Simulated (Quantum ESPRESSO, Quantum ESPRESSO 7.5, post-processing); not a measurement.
# 1T-CdI2, 1 layer: solver and mixing choices

Aim: which eigensolver and mixing brings 1T-CdI2, 1 layer to self-consistency fastest, and whether the result stays the same.

Calculated with Quantum ESPRESSO 7.5; plane-wave DFT, PBE, GBRV ultrasoft pseudopotentials.

Most raw output is cut from this account.

### Step 1. Starting point

The cell holds 3 atoms: 2 I and 1 Cd. Cell: a = 4.330 Å, b = 4.330 Å, c = 19.423 Å, α = 90.0°, β = 90.0°, γ = 120.0°. It derives from CdI2. Vacuum lies along c.

### Step 2. SCF with pw.x: david, local-TF mixing, beta 0.4, history 8

The first run is the reference of the series.

The input, c0.in:

```
&control
  prefix = 'c0'
  outdir = './out'
  pseudo_dir = './pseudo'
  calculation = 'scf'
  tprnfor = .true.
/
&system
  ibrav = 0
  nat = 3
  ntyp = 2
  ecutwfc = 40
  ecutrho = 200
  occupations = 'smearing'
  smearing = 'fd'
  degauss = 0.004
  assume_isolated = 'esm'
  esm_bc = 'bc1'
/
&electrons
  conv_thr = 1e-07
  mixing_beta = 0.4
  electron_maxstep = 80
  mixing_mode = 'local-TF'
  diagonalization = 'david'
  mixing_ndim = 8
/
ATOMIC_SPECIES
  I   126.9045  i_pbe_v1.uspp.F.UPF
  Cd  112.4140  cd_pbe_v1.uspp.F.UPF
CELL_PARAMETERS angstrom
  4.33000000000000 0.00000000000000 0.00000000000000
  -2.16500000000000 3.74988999838662 0.00000000000000
  0.00000000000000 0.00000000000000 19.42293265830206
ATOMIC_POSITIONS crystal
  I   0.666666666667 0.333333333333 -0.062372987152
  Cd  0.000000000000 0.000000000000 0.000000000000
  I   0.333333333333 0.666666666667 0.062372987152
K_POINTS automatic
  6 6 1 0 0 0
```

Started as:

```
> OMP_NUM_THREADS=1 mpirun -n 4 pw.x -nk 2 -in c0.in > c0.out
```

The job ended after 18 s (4 MPI ranks of Arm Neoverse V2, shared host; peak memory 0.66 GiB; 69 s of CPU time).

This step gave:

| Quantity | Value |
| --- | --- |
| free energy | -3347.5748 eV |
| Fermi energy | -4.703 eV |
| valence top, on the run's zero | -6.169 eV |
| conduction bottom, on the run's zero | -3.407 eV |
| gap by band count | 2.761 eV |
| vacuum line at the lower end of the cell, over the valence top | 6.169 eV |
| vacuum line at the upper end of the cell, over the valence top | 6.169 eV |

Electrostatic potential energy of an electron; zero at the highest filled level of the SCF mesh. The potential energy, planar mean by z:

z (Å), potential energy, planar mean (eV) and a bar from the least value:
```
     -9.5        6.2 ##############################
     -9.0        6.2 ##############################
     -8.5        6.2 ##############################
     -8.0        6.2 ##############################
     -7.5        6.2 ##############################
     -7.0        6.2 ##############################
     -6.5        6.2 ##############################
     -6.0        6.2 ##############################
     -5.5        6.2 ##############################
     -5.0        6.2 ##############################
     -4.5        6.2 ##############################
     -4.0        6.2 ##############################
     -3.5        6.1 ##############################
     -3.0        5.9 #############################
     -2.5        5.0 ############################
     -2.0        0.7 ####################
     -1.5       -8.1 #####
     -1.0      -10.7 
     -0.5       -7.2 ######
      0.0       -5.7 #########
      0.5       -7.2 ######
      1.0      -10.7 
      1.5       -8.1 #####
      2.0        0.7 ####################
      2.5        5.0 ############################
      3.0        5.9 #############################
      3.5        6.1 ##############################
      4.0        6.2 ##############################
      4.5        6.2 ##############################
      5.0        6.2 ##############################
      5.5        6.2 ##############################
      6.0        6.2 ##############################
      6.5        6.2 ##############################
      7.0        6.2 ##############################
      7.5        6.2 ##############################
      8.0        6.2 ##############################
      8.5        6.2 ##############################
      9.0        6.2 ##############################
      9.5        6.2 ##############################
```

The program's own clock; routines nest. Time by routine:

| routine | wall time (s) | calls |
| --- | --- | --- |
| PWSCF | 16.88 | 1 |
| electrons | 15.92 | 1 |
| c_bands | 9.56 | 13 |
| cegterg | 8.43 | 52 |
| h_psi | 6.66 | 507 |
| fftw | 5.97 | 8386 |
| vloc_psi | 5.81 | 507 |
| mix_rho | 2.31 | 13 |
| sum_band | 2.28 | 13 |
| ffts | 1.35 | 1379 |
| newd | 1.31 | 13 |
| v_of_rho | 0.58 | 13 |
| init_run | 0.56 | 1 |
| calbec | 0.53 | 575 |

The vacuum levels are read from the outermost 0.7 Å of the cell on either side.

The run needed 12 iterations to bring the estimated error under 1e-07 Ry; the largest force on any atom, held or free, is 3.32 eV/Å, so this geometry is far from relaxed and its levels are not those of the real material.

Inside the slab this potential holds the local part of the pseudopotentials, which can be repulsive at the nuclei; only its value in the vacuum has a meaning of its own.

### Step 3. Ground state: david, plain mixing, beta 0.4, history 8

c1.in, as its differences from the input of step 2:

```diff
@@ -1,3 +1,3 @@
 &control
-  prefix = 'c0'
+  prefix = 'c1'
   outdir = './out'
@@ -23,3 +23,3 @@
   electron_maxstep = 80
-  mixing_mode = 'local-TF'
+  mixing_mode = 'plain'
   diagonalization = 'david'
```

Started as:

```
> OMP_NUM_THREADS=1 mpirun -n 4 pw.x -nk 2 -in c1.in > c1.out
```

It took 15 s on 4 MPI ranks; peak memory 0.39 GiB.

This step gave:

* valence top, on the run's zero: -6.168 eV
* conduction bottom, on the run's zero: -3.406 eV
* gap by band count: 2.762 eV
* vacuum line at the lower end of the cell, over the valence top: 6.168 eV
* vacuum line at the upper end of the cell, over the valence top: 6.168 eV

The program's own clock; routines nest. Time by routine:

| routine | wall time (s) | calls |
| --- | --- | --- |
| PWSCF | 14.66 | 1 |
| electrons | 13.81 | 1 |
| c_bands | 10.1 | 11 |
| cegterg | 9.29 | 44 |
| h_psi | 7.32 | 460 |
| fftw | 6.42 | 7800 |
| vloc_psi | 6.38 | 460 |
| sum_band | 2.1 | 11 |
| newd | 1.08 | 11 |
| calbec | 0.58 | 520 |
| v_of_rho | 0.55 | 11 |
| init_run | 0.47 | 1 |
| h_psi:calbec | 0.47 | 460 |
| add_vuspsi | 0.45 | 460 |

Counted from each run's own zero (the valence top), the vacuum level differs from the first run's by -1 meV.

### Step 4. Self-consistent run: david, plain mixing, beta 0.7, history 8

c2.in, as its differences from the input of step 3:

```diff
@@ -1,3 +1,3 @@
 &control
-  prefix = 'c1'
+  prefix = 'c2'
   outdir = './out'
@@ -21,3 +21,3 @@
   conv_thr = 1e-07
-  mixing_beta = 0.4
+  mixing_beta = 0.7
   electron_maxstep = 80
```

Started as:

```
> OMP_NUM_THREADS=1 mpirun -n 4 pw.x -nk 2 -in c2.in > c2.out
```

It took 17 s on 4 MPI ranks; peak memory 0.39 GiB.

This step gave:

| Item | Value |
| --- | --- |
| conduction bottom, on the run's zero | -3.407 eV |
| gap by band count | 2.761 eV |

The program's own clock; routines nest. Time by routine:

| routine | wall time (s) | calls |
| --- | --- | --- |
| PWSCF | 16.49 | 1 |
| electrons | 15.61 | 1 |
| c_bands | 11.42 | 13 |
| cegterg | 10.13 | 52 |
| h_psi | 7.99 | 509 |
| fftw | 7.04 | 9062 |
| vloc_psi | 6.97 | 509 |
| sum_band | 2.39 | 13 |
| newd | 1.22 | 13 |
| calbec | 0.63 | 577 |
| v_of_rho | 0.6 | 13 |
| h_psi:calbec | 0.51 | 509 |
| init_run | 0.49 | 1 |
| add_vuspsi | 0.49 | 509 |

Counted from each run's own zero (the valence top), the vacuum level differs from the first run's by -1 meV.

### Step 5. Ground state: david, TF mixing, beta 0.4, history 8

c3.in, as its differences from the input of step 4:

```diff
@@ -1,3 +1,3 @@
 &control
-  prefix = 'c2'
+  prefix = 'c3'
   outdir = './out'
@@ -21,5 +21,5 @@
   conv_thr = 1e-07
-  mixing_beta = 0.7
+  mixing_beta = 0.4
   electron_maxstep = 80
-  mixing_mode = 'plain'
+  mixing_mode = 'TF'
   diagonalization = 'david'
```

Started as:

```
> OMP_NUM_THREADS=1 mpirun -n 4 pw.x -nk 2 -in c3.in > c3.out
```

Wall time 22 s (4 MPI ranks); peak memory 0.54 GiB; 89 s of CPU time.

This step gave:

* Fermi energy: -4.701 eV
* valence top, on the run's zero: -6.167 eV
* conduction bottom, on the run's zero: -3.405 eV
* gap by band count: 2.762 eV
* vacuum line at the lower end of the cell, over the valence top: 6.167 eV
* vacuum line at the upper end of the cell, over the valence top: 6.167 eV

The program's own clock; routines nest. Time by routine:

| routine | wall time (s) | calls |
| --- | --- | --- |
| PWSCF | 21.83 | 1 |
| electrons | 20.97 | 1 |
| c_bands | 13.69 | 22 |
| cegterg | 12.17 | 88 |
| h_psi | 9.67 | 679 |
| fftw | 8.78 | 11656 |
| vloc_psi | 8.41 | 679 |
| sum_band | 4.02 | 22 |
| newd | 2.13 | 22 |
| v_of_rho | 1.03 | 22 |
| calbec | 0.8 | 783 |
| h_psi:calbec | 0.62 | 679 |
| add_vuspsi | 0.61 | 679 |
| s_psi | 0.58 | 679 |

Counted from each run's own zero (the valence top), the vacuum level differs from the first run's by -2 meV.

### Step 6. SCF with pw.x: david, local-TF mixing, beta 0.7, history 8

c4.in, as its differences from the input of step 5:

```diff
@@ -1,3 +1,3 @@
 &control
-  prefix = 'c3'
+  prefix = 'c4'
   outdir = './out'
@@ -21,5 +21,5 @@
   conv_thr = 1e-07
-  mixing_beta = 0.4
+  mixing_beta = 0.7
   electron_maxstep = 80
-  mixing_mode = 'TF'
+  mixing_mode = 'local-TF'
   diagonalization = 'david'
```

Started as:

```
> OMP_NUM_THREADS=1 mpirun -n 4 pw.x -nk 2 -in c4.in > c4.out
```

Elapsed: 16 s, on 4 MPI ranks; peak memory 0.42 GiB.

This step gave:

| Item | Value |
| --- | --- |
| Fermi energy | -4.702 eV |
| conduction bottom, on the run's zero | -3.406 eV |
| gap by band count | 2.761 eV |

The program's own clock; routines nest. Time by routine:

| routine | wall time (s) | calls |
| --- | --- | --- |
| PWSCF | 15.24 | 1 |
| electrons | 14.41 | 1 |
| c_bands | 9.24 | 11 |
| cegterg | 8.17 | 44 |
| h_psi | 6.45 | 459 |
| fftw | 5.72 | 8060 |
| vloc_psi | 5.64 | 459 |
| sum_band | 1.88 | 11 |
| mix_rho | 1.88 | 11 |
| ffts | 1.11 | 1129 |
| newd | 1 | 11 |
| calbec | 0.5 | 519 |
| v_of_rho | 0.49 | 11 |
| init_run | 0.47 | 1 |

Counted from each run's own zero (the valence top), the vacuum level differs from the first run's by -1 meV.

### Step 7. Ground state: david, local-TF mixing, beta 0.2, history 8

c5.in, as its differences from the input of step 6:

```diff
@@ -1,3 +1,3 @@
 &control
-  prefix = 'c4'
+  prefix = 'c5'
   outdir = './out'
@@ -21,3 +21,3 @@
   conv_thr = 1e-07
-  mixing_beta = 0.7
+  mixing_beta = 0.2
   electron_maxstep = 80
```

Started as:

```
> OMP_NUM_THREADS=1 mpirun -n 4 pw.x -nk 2 -in c5.in > c5.out
```

The job ended after 29 s (4 MPI ranks; peak memory 0.67 GiB).

Numbers from this step:

```
Fermi energy                                                   : -4.703 eV
valence top, on the run's zero                                 : -6.168 eV
conduction bottom, on the run's zero                           : -3.407 eV
vacuum line at the lower end of the cell, over the valence top : 6.168 eV
vacuum line at the upper end of the cell, over the valence top : 6.168 eV
```

The program's own clock; routines nest. Time by routine:

| routine | wall time (s) | calls |
| --- | --- | --- |
| PWSCF | 28.05 | 1 |
| electrons | 27.15 | 1 |
| c_bands | 14.53 | 23 |
| cegterg | 12.76 | 92 |
| h_psi | 10.2 | 632 |
| fftw | 9.39 | 12406 |
| vloc_psi | 8.94 | 632 |
| mix_rho | 5 | 23 |
| sum_band | 4.3 | 23 |
| ffts | 2.82 | 2629 |
| newd | 2.32 | 23 |
| v_of_rho | 1.05 | 23 |
| calbec | 0.82 | 740 |
| h_psi:calbec | 0.63 | 632 |

Counted from each run's own zero (the valence top), the vacuum level differs from the first run's by -1 meV.

### Step 8. SCF with pw.x: david, local-TF mixing, beta 0.4, history 4

c6.in, as its differences from the input of step 7:

```diff
@@ -1,3 +1,3 @@
 &control
-  prefix = 'c5'
+  prefix = 'c6'
   outdir = './out'
@@ -21,3 +21,3 @@
   conv_thr = 1e-07
-  mixing_beta = 0.2
+  mixing_beta = 0.4
   electron_maxstep = 80
@@ -25,3 +25,3 @@
   diagonalization = 'david'
-  mixing_ndim = 8
+  mixing_ndim = 4
 /
```

Started as:

```
> OMP_NUM_THREADS=1 mpirun -n 4 pw.x -nk 2 -in c6.in > c6.out
```

It took 21 s on 4 MPI ranks; peak memory 0.56 GiB.

Numbers from this step:

```
Fermi energy                                                   : -4.700 eV
valence top, on the run's zero                                 : -6.166 eV
conduction bottom, on the run's zero                           : -3.405 eV
vacuum line at the lower end of the cell, over the valence top : 6.166 eV
vacuum line at the upper end of the cell, over the valence top : 6.166 eV
```

The program's own clock; routines nest. Time by routine:

| routine | wall time (s) | calls |
| --- | --- | --- |
| PWSCF | 20.7 | 1 |
| electrons | 19.82 | 1 |
| c_bands | 11.75 | 15 |
| cegterg | 10.41 | 60 |
| h_psi | 8.2 | 537 |
| fftw | 7.27 | 9232 |
| vloc_psi | 7.14 | 537 |
| mix_rho | 3.13 | 15 |
| sum_band | 2.77 | 15 |
| ffts | 1.76 | 1629 |
| newd | 1.52 | 15 |
| v_of_rho | 0.72 | 15 |
| calbec | 0.66 | 613 |
| h_psi:calbec | 0.53 | 537 |

Counted from each run's own zero (the valence top), the vacuum level differs from the first run's by -3 meV.

### Step 9. Self-consistent run: cg, local-TF mixing, beta 0.4, history 8

c7.in, as its differences from the input of step 8:

```diff
@@ -1,3 +1,3 @@
 &control
-  prefix = 'c6'
+  prefix = 'c7'
   outdir = './out'
@@ -24,4 +24,4 @@
   mixing_mode = 'local-TF'
-  diagonalization = 'david'
-  mixing_ndim = 4
+  diagonalization = 'cg'
+  mixing_ndim = 8
 /
```

Started as:

```
> OMP_NUM_THREADS=1 mpirun -n 4 pw.x -nk 2 -in c7.in > c7.out
```

Wall time 18 s (4 MPI ranks); peak memory 0.67 GiB; 71 s of CPU time.

This step gave:

| Quantity | Value |
| --- | --- |
| Fermi energy | -4.702 eV |
| valence top, on the run's zero | -6.167 eV |
| conduction bottom, on the run's zero | -3.406 eV |
| vacuum line at the lower end of the cell, over the valence top | 6.167 eV |
| vacuum line at the upper end of the cell, over the valence top | 6.167 eV |

The program's own clock; routines nest. Time by routine:

| routine | wall time (s) | calls |
| --- | --- | --- |
| PWSCF | 17.27 | 1 |
| electrons | 16.41 | 1 |
| c_bands | 9.9 | 13 |
| ccgdiagg | 7.9 | 52 |
| h_psi | 7.07 | 2443 |
| hs_1psi | 6.24 | 2395 |
| fftw | 5.61 | 7306 |
| vloc_psi | 5.42 | 2443 |
| mix_rho | 2.47 | 13 |
| sum_band | 2.31 | 13 |
| wfcrot | 1.69 | 48 |
| ffts | 1.44 | 1379 |
| calbec | 1.4 | 4906 |
| s_psi | 1.33 | 4838 |

Counted from each run's own zero (the valence top), the vacuum level differs from the first run's by -2 meV.

### Step 10. SCF with pw.x: ppcg, local-TF mixing, beta 0.4, history 8

c8.in, as its differences from the input of step 9:

```diff
@@ -1,3 +1,3 @@
 &control
-  prefix = 'c7'
+  prefix = 'c8'
   outdir = './out'
@@ -24,3 +24,3 @@
   mixing_mode = 'local-TF'
-  diagonalization = 'cg'
+  diagonalization = 'ppcg'
   mixing_ndim = 8
```

Started as:

```
> OMP_NUM_THREADS=1 mpirun -n 4 pw.x -nk 2 -in c8.in > c8.out
```

It took 0.48 s on 4 MPI ranks; peak memory 0.1 GiB.

The input was rejected at the start.

The fault put into the input: an eigensolver that this release has dropped (electrons.diagonalization = "ppcg").

The message: “iosys (1): PPCG diagonalization not supported anymore (Dec. 2024)”. This release no longer has that solver; david, paro or rmm-davidson serve.

### Step 11. Self-consistent run: paro, local-TF mixing, beta 0.4, history 8

c9.in, as its differences from the input of step 10:

```diff
@@ -1,3 +1,3 @@
 &control
-  prefix = 'c8'
+  prefix = 'c9'
   outdir = './out'
@@ -24,3 +24,3 @@
   mixing_mode = 'local-TF'
-  diagonalization = 'ppcg'
+  diagonalization = 'paro'
   mixing_ndim = 8
```

Started as:

```
> OMP_NUM_THREADS=1 mpirun -n 4 pw.x -nk 2 -in c9.in > c9.out
```

Elapsed: 33 s, on 4 MPI ranks; peak memory 0.66 GiB; 2.2 min of CPU time.

This step gave:

* Fermi energy: -4.772 eV
* valence top, on the run's zero: -6.166 eV
* conduction bottom, on the run's zero: -3.405 eV
* vacuum line at the lower end of the cell, over the valence top: 6.166 eV
* vacuum line at the upper end of the cell, over the valence top: 6.166 eV

The program's own clock; routines nest. Time by routine:

| routine | wall time (s) | calls |
| --- | --- | --- |
| PWSCF | 32.82 | 1 |
| electrons | 31.97 | 1 |
| c_bands | 26.06 | 12 |
| paro_k | 23.66 | 48 |
| h_psi | 17.95 | 1717 |
| vloc_psi | 15.41 | 1717 |
| fftw | 14.74 | 19922 |
| mix_rho | 2.23 | 12 |
| sum_band | 2.12 | 12 |
| calbec | 1.37 | 1781 |
| ffts | 1.28 | 1254 |
| h_psi:calbec | 1.26 | 1717 |
| add_vuspsi | 1.21 | 1717 |
| s_psi | 1.17 | 1717 |

Counted from each run's own zero (the valence top), the vacuum level differs from the first run's by -2 meV.

### Step 12. SCF with pw.x: rmm-davidson, local-TF mixing, beta 0.4, history 8

c10.in, as its differences from the input of step 11:

```diff
@@ -1,3 +1,3 @@
 &control
-  prefix = 'c9'
+  prefix = 'c10'
   outdir = './out'
@@ -24,3 +24,3 @@
   mixing_mode = 'local-TF'
-  diagonalization = 'paro'
+  diagonalization = 'rmm-davidson'
   mixing_ndim = 8
```

Started as:

```
> OMP_NUM_THREADS=1 mpirun -n 4 pw.x -nk 2 -in c10.in > c10.out
```

Wall time 17 s (4 MPI ranks); peak memory 0.44 GiB.

Read from the output:

| Item | Value |
| --- | --- |
| Fermi energy | -4.702 eV |
| valence top, on the run's zero | -6.167 eV |
| conduction bottom, on the run's zero | -3.406 eV |
| vacuum line at the lower end of the cell, over the valence top | 6.167 eV |
| vacuum line at the upper end of the cell, over the valence top | 6.167 eV |

The program's own clock; routines nest. Time by routine:

| routine | wall time (s) | calls |
| --- | --- | --- |
| PWSCF | 16.09 | 1 |
| electrons | 15.21 | 1 |
| c_bands | 8.17 | 13 |
| h_psi | 6.03 | 369 |
| fftw | 5.45 | 7022 |
| vloc_psi | 5.24 | 369 |
| mix_rho | 2.8 | 13 |
| crmmdiagg | 2.53 | 32 |
| sum_band | 2.43 | 13 |
| ffts | 1.54 | 1379 |
| wfcrot | 1.37 | 36 |
| newd | 1.26 | 13 |
| v_of_rho | 0.62 | 13 |
| calbec | 0.52 | 437 |

Counted from each run's own zero (the valence top), the vacuum level differs from the first run's by -1 meV.

### Step 13. The series side by side

All levels:

| level | vacuum level over the valence top (eV) | its change from the first (meV) | energy from the first (meV an atom) | SCF iterations | wall time (s) | peak memory (GiB) | CPU time (s) |
| --- | --- | --- | --- | --- | --- | --- | --- |
| david, local-TF mixing, beta 0.4, history 8 | 6.169 | 0 | 0 | 12 | 17.64 | 0.66 | 69.32 |
| david, plain mixing, beta 0.4, history 8 | 6.168 | -0.5717 | 3.17e-4 | 10 | 15.18 | 0.39 | 60.26 |
| david, plain mixing, beta 0.7, history 8 | 6.168 | -0.6917 | 0 | 12 | 17.02 | 0.39 | 67.74 |
| david, TF mixing, beta 0.4, history 8 | 6.167 | -2.082 | -1.81e-4 | 21 | 22.37 | 0.54 | 88.9 |
| david, local-TF mixing, beta 0.7, history 8 | 6.167 | -1.438 | 0 | 10 | 15.75 | 0.42 | 62.72 |
| david, local-TF mixing, beta 0.2, history 8 | 6.168 | -0.8867 | -1.36e-4 | 22 | 28.57 | 0.67 | 113.9 |
| david, local-TF mixing, beta 0.4, history 4 | 6.166 | -2.522 | -1.36e-4 | 14 | 21.23 | 0.56 | 84.36 |
| cg, local-TF mixing, beta 0.4, history 8 | 6.167 | -1.702 | -2.72e-4 | 12 | 17.8 | 0.67 | 70.87 |
| paro, local-TF mixing, beta 0.4, history 8 | 6.166 | -2.402 | -2.27e-4 | 11 | 33.34 | 0.66 | 133 |
| rmm-davidson, local-TF mixing, beta 0.4, history 8 | 6.167 | -1.335 | 0 | 12 | 16.61 | 0.44 | 65.82 |

### Step 14. What came out

* fastest: david, plain mixing, beta 0.4, history 8: 15 s, 10 iterations
* slowest that converged: paro, local-TF mixing, beta 0.4, history 8: 33 s, 11 iterations
* fewest iterations: david, plain mixing, beta 0.4, history 8: 10
* largest change of the vacuum level: 3 meV

What this shows: The fastest choice is david, plain mixing, beta 0.4, history 8: 15 s, 10 iterations. The converged runs took 10 to 22 iterations and agree within 3 meV in the vacuum level; counts also move with the parallel layout and the random start, so differences of a few iterations rank nothing. Refused or stopped by an error: ppcg, local-TF mixing, beta 0.4, history 8. The times come from a shared host and are rough. Peak memory is sampled during the run and can miss the peak. The geometry is as built, not relaxed.

[Logs are printed without paths, hosts, clocks, repeated set-up lines and the standing remarks that a program may print on its own settings, such as how far it seeks lower states.]

[Hosts, paths, dates, database ids (printed as entryN), source tags and the programs' standing remarks are cut or masked in the printed files.]

[Maps of the electrostatic potential energy from the unnamed code leave out the sawtooth potential of an applied field or a dipole correction, so their vacuum need not be flat; planar profiles and work functions include it.]
